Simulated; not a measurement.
# Stretching the linear Co chain

Wanted: energy, moment and open channels of the linear Co chain from 12 % compression to 30 % stretch.

Calculated with an electronic-structure code; DFT PBE, plane waves, PAW; relaxation of a chain's period, in the first sound run; inputs show where later runs differ.

### Step 1. Starting point

The cell holds 1 atom: 1 Co. Its edges and angles: a = 7.500 Å, b = 7.500 Å, c = 2.344 Å, α = 90.0°, β = 90.0°, γ = 90.0°. Vacuum lies along a and b. The structure's axis is c.

As a file:

```cif
data_structure
_symmetry_space_group_name_H-M 'P 1'
_symmetry_Int_Tables_number 1
_cell_length_a 7.5000
_cell_length_b 7.5000
_cell_length_c 2.3436
_cell_angle_alpha 90.000
_cell_angle_beta 90.000
_cell_angle_gamma 90.000
_cell_volume 131.83
loop_
_atom_site_label
_atom_site_type_symbol
_atom_site_fract_x
_atom_site_fract_y
_atom_site_fract_z
_atom_site_occupancy
Co1 Co 0.50000 0.50000 0.00000 1
```

### Step 2. Relaxation of atoms and period

Band widths follow the bond lengths, so the chain is relaxed first. The atoms and the third cell vector are free; the box across stays fixed as vacuum. Moments are seeded so that a magnetic state can form if it lies lower. A Fermi-Dirac smearing is set since the result may be a metal. The pressure printed is a third of the stress's trace over the whole box, vacuum included; only the stress along the axis is relaxed.

The input, input.yaml:

```yaml
crystal:
  lattice:
    - [7.5, 0.0, 0.0]
    - [0.0, 7.5, 0.0]
    - [0.0, 0.0, 2.3436]
  atoms:
    - { symbol: Co, position: [0.5, 0.5, 0.0], spin: 2.0 }
magnetization:
  spin_polarized: true
kpoints:
  mp_grid: { grid: [1, 1, 35] }
scf:
  occupations: { method: fermi_dirac, width: 0.05 }
hamiltonian:
  xc: pbe
relax:
  cell: { fix: [a, b, alpha, beta, gamma] }
  max_steps: 60
```

Started as:

```sh
dft run input.yaml --threads 4 --pin off --max-ram 8192MiB --backend cpu --events-out ev --progress --plain --runs-dir out
```

Then come: the chain at a fixed length, period over the relaxed period 0.88, k-mesh 1×1×41; at a set period, period over the relaxed period 0.92, k-mesh 1×1×40; at a set period, period over the relaxed period 0.96, k-mesh 1×1×38; at a set period, period over the relaxed period 1, k-mesh 1×1×36; the chain at a fixed length, period over the relaxed period 1.04, k-mesh 1×1×35; at a set period, period over the relaxed period 1.08, k-mesh 1×1×34; the chain at a fixed length, period over the relaxed period 1.13, k-mesh 1×1×32; the chain at a fixed length, period over the relaxed period 1.2, k-mesh 1×1×30; at a set period, period over the relaxed period 1.3, k-mesh 1×1×28; the series together; A varied input.

**Question.** What will these runs give for the conductance at period × 0.88 and conductance at period × 1.3?

The conductance goes from 3.51 G₀ at the shortest period to 1.50 G₀ at the longest, as band edges move through the Fermi level. Transport is coherent and elastic here: the atoms are frozen, so scattering by vibrations plays no part. No search over magnetic orders was made; another may lie lower.

| Item | Value |
| --- | --- |
| relaxed cell length | 2.224 Å |
| conductance at period × 0.88 | 3.51 G₀ |
| conductance at period × 1.0 | 2.50 G₀ |
| conductance at period × 1.13 | 1.54 G₀ |
| conductance at period × 1.3 | 1.50 G₀ |
| absolute moment at period × 0.88 | 2.12 μB |
| absolute moment at period × 1.0 | 2.29 μB |
| absolute moment at period × 1.3 | 2.41 μB |

For the perfect chain only parallel moments were started; its antiparallel and spiral orders were not tested. Conductances of a perfect chain off the multiples of half a G0 come from band edges within the thermal window; the square box also splits pairs of bands that an isolated chain keeps degenerate, which moves such edges. The lead's cell of one atom keeps the chain straight and evenly spaced; a zigzag or dimerised form may lie lower.

Wall times in the study that this comes from, which may hold more runs than are used here (Co, 1 atom), all on 4 threads of Arm Neoverse V1, shared host:

| run | level | k-mesh | cutoff | wall time |
| --- | --- | --- | --- | --- |
| cell relaxation | PBE, spin-polarised | 1×1×35 | 420 eV | 7.2 s |
| SCF and transmission | PBE, spin-polarised | 1×1×41 | 420 eV | 20 s |
| SCF and transmission | PBE, spin-polarised | 1×1×40 | 420 eV | 18 s |
| SCF and transmission | PBE, spin-polarised | 1×1×38 | 420 eV | 53 s |
| SCF and transmission | PBE, spin-polarised | 1×1×36 | 420 eV | 30 s |
| SCF and transmission | PBE, spin-polarised | 1×1×35 | 420 eV | 29 s |
| SCF and transmission | PBE, spin-polarised | 1×1×34 | 420 eV | 30 s |
| SCF and transmission | PBE, spin-polarised | 1×1×32 | 420 eV | 72 s |
| SCF and transmission | PBE, spin-polarised | 1×1×30 | 420 eV | 84 s |
| SCF and transmission | PBE, spin-polarised | 1×1×28 | 420 eV | 61 s |
| SCF and transmission (ended with an error) | PBE, spin-orbit | 1×1×12 | – | 0.07 s |

[Logs are printed without paths, hosts, clocks, repeated set-up lines and the standing remarks that a program may print on its own settings, such as how far it seeks lower states.]

[Hosts, paths, dates, database ids (printed as entryN), source tags and the programs' standing remarks are cut or masked in the printed files.]
